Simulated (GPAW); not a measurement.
## A GW chain in GPAW: SnGe (honeycomb monolayer)

Wanted: ground state, empty states, screening and self-energy for SnGe (honeycomb monolayer).

Method: LDA and many-body steps on it, plane waves, in GPAW 26.7.0.

**1. The starting structure**

The cell holds 2 atoms: 1 Sn and 1 Ge. Its edges and angles: a = 4.214 Å, b = 4.214 Å, c = 11.400 Å, α = 90.0°, β = 90.0°, γ = 120.0°. Vacuum lies along c.

The start is a generated structure, not a measured one.

**2. Relaxation**

This step: GPAW 26.7.0; DFT, LDA, plane waves, PAW.

Gaps follow bond lengths, so the structure is brought to rest first.

Input file run.py:

```python
import json
import numpy as np
from gpaw.mpi import world
from ase import Atoms
from ase.constraints import FixSymmetry
from ase.filters import FrechetCellFilter
from ase.optimize import BFGS
from gpaw import GPAW, PW, FermiDirac

atoms = Atoms(['Sn', 'Ge'],
    cell=[[4.2135547168, 0.0000000000, 0.0000000000],
      [-2.1067773584, 3.6490454250, 0.0000000000],
      [0.0000000000, 0.0000000000, 11.4000000000]],
    scaled_positions=[[0.3333333333, 0.6666666667, 0.4824561404],
      [0.6666666667, 0.3333333333, 0.5175438596]],
    pbc=(True, True, False))
atoms.set_constraint(FixSymmetry(atoms))
atoms.calc = GPAW(mode=PW(550),
    xc='LDA',
    kpts={'size': (6, 6, 1), 'gamma': True},
    occupations=FermiDirac(0.02),
    convergence={'density': 1e-5},
    txt='relax.txt')
steps = []
opt = BFGS(FrechetCellFilter(atoms, mask=[1, 1, 0, 0, 0, 1]), logfile='bfgs.log')
opt.attach(lambda: steps.append([atoms.get_potential_energy(), atoms.cell[:], atoms.positions.copy(), atoms.get_forces()]))
converged = opt.run(fmax=0.03, steps=50)
res = {'converged': bool(converged), 'steps': steps, 'cell': atoms.cell[:], 'frac': atoms.get_scaled_positions()}

if world.rank == 0:
    with open('result.json', 'w') as f:
        json.dump(res, f, default=lambda x: x.tolist())
```

Started as:

```
$ mpirun -n 4 gpaw python run.py
```

Numbers of over 12 decimals in the logs are rounded to 6 here.

The program printed:

```text
Step     Time          Energy          fmax
BFGS:    0        -8.490304        1.117049
BFGS:    1        -8.528189        0.745406
BFGS:    2        -8.576164        0.363016
[...]
BFGS:   10        -8.621220        0.237659
BFGS:   11        -8.628995        0.008652
```

The job ended after 48 s (4 MPI ranks of Arm Neoverse V1, shared host; peak memory 1 GiB).

Relaxation path:

```
step  energy less that of the first step (eV)  largest force (eV/Å)
   1                                   0.0000                0.5307
   2                                  -0.0379                0.4858
   3                                  -0.0859                0.3630
   4                                  -0.0917                0.3210
   5                                  -0.1033                0.2010
   6                                  -0.1132                0.0597
   7                                  -0.1213                0.0070
   8                                  -0.1357                0.0912
   9                                   0.1711                0.0467
  10                                  -0.1351                0.0722
  11                                  -0.1314                0.1137
  12                                  -0.1393                0.0087
```

The atoms that moved most (Å):

```
atom     dx     dy      dz  length
 Sn1  0.000  0.000  -0.163   0.163
 Ge2  0.000  0.000   0.163   0.163
```

Final coordinates:

```xyz
2
Lattice="4.2515 0.0000 0.0000 -2.1257 3.6819 0.0000 0.0000 0.0000 11.4000" Properties=species:S:1:pos:R:3
Sn    0.0000    2.4546    5.3368
Ge    2.1257    1.2273    6.0632
```

**3. Ground state**

The ground-state density comes first.

Input file run.py:

```python
import json
import numpy as np
from gpaw.mpi import world
from ase import Atoms
from gpaw import GPAW, PW, FermiDirac

atoms = Atoms(['Sn', 'Ge'],
    cell=[[4.2514868017, 0.0000000000, 0.0000000000],
      [-2.1257434008, 3.6818955741, 0.0000000000],
      [0.0000000000, 0.0000000000, 11.4000000000]],
    scaled_positions=[[0.3333333333, 0.6666666667, 0.4681445775],
      [0.6666666667, 0.3333333333, 0.5318621059]],
    pbc=(True, True, False))
calc = GPAW(mode=PW(450),
    xc='LDA',
    kpts={'size': (9, 9, 1), 'gamma': True},
    occupations=FermiDirac(0.001),
    nbands=-7,
    convergence={'density': 1e-6, 'bands': -3},
    maxiter=100,
    txt='gs.txt')
atoms.calc = calc
res = {'energy': atoms.get_potential_energy()}
kpts = calc.get_ibz_k_points()
res['kpts'] = kpts
res['eigenvalues'] = [calc.get_eigenvalues(kpt=k) for k in range(len(kpts))]
res['n_electrons'] = calc.get_number_of_electrons()
calc.write('gs.gpw')

if world.rank == 0:
    with open('result.json', 'w') as f:
        json.dump(res, f, default=lambda x: x.tolist())
```

Started as:

```
$ mpirun -n 4 gpaw python run.py
```

The program printed:

```text
__  _  _
 | _ |_)|_||  |
 |__||  | ||/\| - 26.7.0

Input parameters:
  mode=PW(ecut=450.000000),
  convergence={'density': 1e-06, 'bands': -3},
  kpts=MonkhorstPack(size=(9, 9, 1), gamma=True),
  maxiter=100,
  nbands=-7,
  occupations=Occupations(name='fermi-dirac', width=0.001, fixmagmom=False),
  xc=XC(name='LDA')
  [... matrices ...]
Diagonalizing LCAO Hamiltonian
Converting LCAO to pw mode

            Ge
        Sn

Atoms  # Å, Bohr magnetons
|   | symbol |         x |        y |        z |    initial magnetic moments |
| 0 |     Sn | -0.000000 | 2.454597 | 5.336848 | ( 0.0000,  0.0000,  0.0000) |
| 1 |     Ge |  2.125743 | 1.227299 | 6.063228 | ( 0.0000,  0.0000,  0.0000) |

Unit cell  # Å
| periodic |         x |        y |         z |   lengths |     angles |
|      yes |  4.251487 | 0.000000 |  0.000000 |  4.251487 |  90.000000 |
|      yes | -2.125743 | 3.681896 |  0.000000 |  4.251487 |  90.000000 |
|       no |  0.000000 | 0.000000 | 11.400000 | 11.400000 | 120.000000 |

Number of symmetries: 6
Symmetry operations  # r_c * U_cc + t_c -> r_c
|   | kind |            matrix            |
| 0 |  σ   |  1, 1, 0,  0,-1, 0,  0, 0, 1 |
| 1 |  E   |  1, 0, 0,  0, 1, 0,  0, 0, 1 |
| 2 |  C3  |  0, 1, 0, -1,-1, 0,  0, 0, 1 |
| 3 |  σ   |  0,-1, 0, -1, 0, 0,  0, 0, 1 |
| 4 |  σ   | -1, 0, 0,  1, 1, 0,  0, 0, 1 |
| 5 |  C3  | -1,-1, 0,  1, 0, 0,  0, 0, 1 |

BZ-sampling:
  Number of BZ points: 81
  Number of IBZ points: 12

  Monkhorst-Pack size: [9, 9, 1]
  Monkhorst-Pack shift: [0, 0, 0]

K-points  # in reciprocal-cell coordinates
|     |                                coordinates |     weight |
|   0 | (  0.00000000,   0.00000000,   0.00000000) | 0.01234568 |
|   1 | (  0.11111111,   0.00000000,   0.00000000) | 0.07407407 |
|   2 | (  0.22222222,  -0.11111111,   0.00000000) | 0.07407407 |
|   3 | (  0.22222222,   0.00000000,   0.00000000) | 0.07407407 |
|   4 | (  0.33333333,  -0.11111111,   0.00000000) | 0.14814815 |
|   5 | (  0.33333333,   0.00000000,   0.00000000) | 0.07407407 |
|   6 | (  0.33333333,   0.33333333,   0.00000000) | 0.02469136 |
|   7 | (  0.44444444,  -0.22222222,   0.00000000) | 0.07407407 |
|   8 | (  0.44444444,  -0.11111111,   0.00000000) | 0.14814815 |
|   9 | (  0.44444444,   0.00000000,   0.00000000) | 0.07407407 |
| ... |                                            |            |
|  11 | (  0.44444444,   0.44444444,   0.00000000) | 0.07407407 |

Plane wave coefficients: 3887
Cutoff: 450.000000 eV

Spin-components: 1 (collinear spins)
Bands:           16
Projectors:      11
Spin-degeneracy: 2
Datatype:        complex128

  Storage: CPU
  Wave functions: 11_860_992 bytes (2_965_248 per core)
  Projectors: 16_308_864 bytes (4_077_216 per core)
  [... matrices ...]
Parallelization:
  kpt:    4
  domain: 1
  band:   1

Density:
  Valence electrons: 18.0
  Components: 1
  Grid points: [21 21 56]
  Charge: 0.0  # |e|

Potential:
  Grid points: [21 21 56]

species:
  Sn:
    name:    Tin
    Z:       50.0
    valence: 14
    core:    36
    charge:  0.0  # [|e|]
    compensation charges:
      type: gauss
      rc: 0.38  # [Å]
      lmax: 2
    cutoffs:
      filter: 2.23  # [Å]
      core: 2.35  # [Å]
    projectors
    | kind |    occ | energy [eV] | rcut [Å] |
    |   5s |  2.000 |     -10.799 |    1.201 |
    |   5p |  2.000 |      -3.869 |    1.270 |
    |   4d | 10.000 |     -25.910 |    1.185 |
    |    s |        |      16.413 |    1.201 |
    |    p |        |      23.342 |    1.270 |
    |    d |        |       1.302 |    1.185 |

    Using partial waves for Sn as LCAO basis

  Ge:
    name:    Germanium
    Z:       32.0
    valence: 4
    core:    28
    charge:  0.0  # [|e|]
    compensation charges:
      type: gauss
      rc: 0.32  # [Å]
      lmax: 2
    cutoffs:
      filter: 1.77  # [Å]
      core: 3.42  # [Å]
    projectors
    | kind |    occ | energy [eV] | rcut [Å] |
    |   4s |  2.000 |     -11.940 |    1.005 |
    |   4p |  2.000 |      -4.047 |    1.005 |
    |    s |        |      15.272 |    1.005 |
    |    p |        |      23.164 |    1.005 |
    |    d |        |       0.000 |    1.005 |

    Using partial waves for Ge as LCAO basis

Reference energy: -224883.404525  # eV

eigensolver:
  PPCG
  Converge bands: -3
  niter=2

density mixing:
  MSR1-Mixer
  Pratt-step length: 0.05
  Maximum mixing coefficient: 0.75
  Old densities: 10
  SVD Regularization: 0.005
  Good broyden scale: 1.0
  Trust region scale: 1.0
  Backstep threshold: 4.0
  History deletion threshold: 6.0
  Fourier metric: weight=20.0, sigma=0.015

occupation numbers:
  Fermi-Dirac:
    width: 0.0010  # eV

poisson solver:
  ecut: 3600.000000  # eV

xc functional:
  name: None

Initialization done in: 0.833 s

convergence criteria:
- Maximum integral of absolute [dens]ity change: 1e-06 electrons / valence electron
- Maximum [total energy] change in last 3 cyles: 0.0005 eV / valence electron
- Maximum integral of absolute [eigenst]ate change: 4e-08 eV^2 / valence electron
maximum number of iterations: 100

SCF iterations
|iter     |     time |      energy | eigst |  dens |
|iter:   1|  |   -8.771491 | +0.95 |       |
|iter:   2|  |   -8.754349 | -0.21 | -1.25 |
|iter:   3|  |   -8.647462 | -1.01 | -1.29 |
|iter:   4|  |   -8.624447 | -1.50 | -1.67 |
|iter:   5|  |   -8.616232 | -2.41 | -1.96 |
|iter:   6|  |   -8.616533c| -3.79 | -2.39 |
|iter:   7|  |   -8.616542c| -5.07 | -3.32 |
|iter:   8|  |   -8.616544c| -5.80 | -3.98 |
|iter:   9|  |   -8.616544c| -6.72 | -4.50 |
|iter:  10|  |   -8.616544c| -7.38 | -4.95 |
|iter:  11|  |   -8.616544c| -7.77c| -5.49 |
|iter:  12|  |   -8.616544c| -8.15c| -6.11c|

Converged in 12 steps
SCF loop duration: 3.761 s (0.313 s/step)
Energy contributions relative to reference atoms: (reference = -224883.404525)
  [... matrices ...]
Energy contributions:
  Kinetic:          16.153917
  Coulomb:         -15.266904
  Zero:              0.038131
  External:          0.000000
  Xc:               -9.541688
  Entropy:          -0.000000
  Spinorbit:         0.000000
  ----------------------------
  Free energy:      -8.616544
  Extrapolated:     -8.616544

dipole moment: (-0.810251, 0.467956, -0.031109)  # |e|*Ang

Fermi level: -1.648
Eigenvalues  # (at kpt = [0.000, 0.000, 0.000])
| band index |      eig [eV] | occ [0-2] |
|          0 |       -22.837 |     2.000 |
|          1 |       -22.799 |     2.000 |
|          2 |       -22.799 |     2.000 |
|          3 |       -22.747 |     2.000 |
|          4 |       -22.747 |     2.000 |
|          5 |       -12.234 |     2.000 |
|          6 |        -4.919 |     2.000 |
|          7 |        -1.922 |     2.000 |
|          8 |        -1.922 |     2.000 |
|          9 |        -1.197 |     0.000 |
|         10 |         0.619 |     0.000 |
|         11 |         2.129 |     0.000 |
|         12 |         2.129 |     0.000 |
|         13 |         3.101 |     0.000 |
|         14 |         3.417 |     0.000 |
|         15 |         5.067 |     0.000 |

Gap: 0.207 eV
Transition (v -> c):
  (s=0, k=6, n=8, [0.33, 0.33, 0.00]) -> (s=0, k=6, n=9, [0.33, 0.33, 0.00])
No difference between direct/indirect transitions
vacuum-level: 2.977  # V
# Writing to gs.gpw (mode='')
  [... matrices ...]
```

Elapsed: 6.5 s, on 4 MPI ranks; peak memory 0.69 GiB.

Numbers from this step:

```yaml
total_energy: -8.617 eV
gap: 0.2069 eV
k_of_the_valence_top: 0.3333, 0.3333, 0
k_of_the_conduction_bottom: 0.3333, 0.3333, 0
least_direct_gap: 0.2069 eV
```

The gap is direct, at (0.333, 0.333, 0.000).

**4. Empty states on the mesh, 6×6×1 mesh, 299 bands**

The sums over transitions need many empty states on a uniform mesh; this step solves for them.

Input file run.py:

```python
import json
import numpy as np
from gpaw.mpi import world
from gpaw import GPAW

calc = GPAW('gs.gpw').fixed_density(kpts={'size': (6, 6, 1), 'gamma': True},
    parallel={'domain': 1, 'band': 1},
    txt='nscf.txt')
calc.diagonalize_full_hamiltonian(nbands=299)
calc.write('full.gpw', mode='all')
res = {}
kpts = calc.get_ibz_k_points()
res['kpts'] = kpts
res['eigenvalues'] = [calc.get_eigenvalues(kpt=k) for k in range(len(kpts))]
res['n_electrons'] = calc.get_number_of_electrons()

if world.rank == 0:
    with open('result.json', 'w') as f:
        json.dump(res, f, default=lambda x: x.tolist())
```

Started as:

```
$ mpirun -n 4 gpaw python run.py
```

The program printed:

```text
Diagonalizing LCAO Hamiltonian
Converting LCAO to pw mode
convergence criteria:
- Maximum integral of absolute [eigenst]ate change: 4e-08 eV^2 / valence electron
maximum number of iterations: 100

SCF iterations
|iter     |     time |      energy | eigst |  dens |
|iter:   1|  |             | +1.02 |       |
|iter:   2|  |             | +0.04 |       |
|iter:   3|  |             | -0.57 |       |
[...]
|iter:   9|  |             | -6.21 |       |
|iter:  10|  |             | -7.23 |       |
|iter:  11|  |             | -7.98c|       |
SCF steps: 11
  __  _  _
 | _ |_)|_||  |
 |__||  | ||/\| - 26.7.0

Input parameters:
  mode=PW(ecut=450.000000),
  convergence={'density': 1e-06, 'bands': -3},
  gpts=array([21, 21, 56]),
  kpts=MonkhorstPack(size=(6, 6, 1), gamma=True),
  maxiter=100,
  nbands=16,
  occupations=Occupations(name='fermi-dirac', width=0.001, fixmagmom=False),
  parallel={'domain': 1, 'band': 1},
  xc=XC(name='LDA')
Matrix size: 3861x3861
# Writing to full.gpw (mode='all')
  [... matrices ...]

timing:  # [seconds]
  Total: 110.006  # ━━━━━━━━━━━━━━━━━━━━━━━━━━━━━━━━━━━━━━━━━━━━━━━━━━━━━━━━━
```

Elapsed: 1.9 min, on 4 MPI ranks; peak memory 5 GiB; 7.6 min of CPU time.

Numbers from this step:

* gap: 0.2069 eV
* k of the valence top: 0.3333, 0.3333, 0
* k of the conduction bottom: 0.3333, 0.3333, 0
* least direct gap: 0.2069 eV
* k points computed: 7
* lowest point of the top converged band, above the valence top: 77.5984 eV

On this mesh the gap is 0.207 eV.

(Continued in part 2 of 2.)

[Paths, hosts, dates, memory and timing lines, banners, echoed tables and standing remarks are left out of the program output.]

[Logs are printed without paths, hosts, clocks, repeated set-up lines and the standing remarks that a program may print on its own settings, such as how far it seeks lower states.]

[Runs of the session that timed out or met a known fault of the program may be left out.]

[Hosts, paths, dates, database ids (printed as entryN), source tags and the programs' standing remarks are cut or masked in the printed files.]
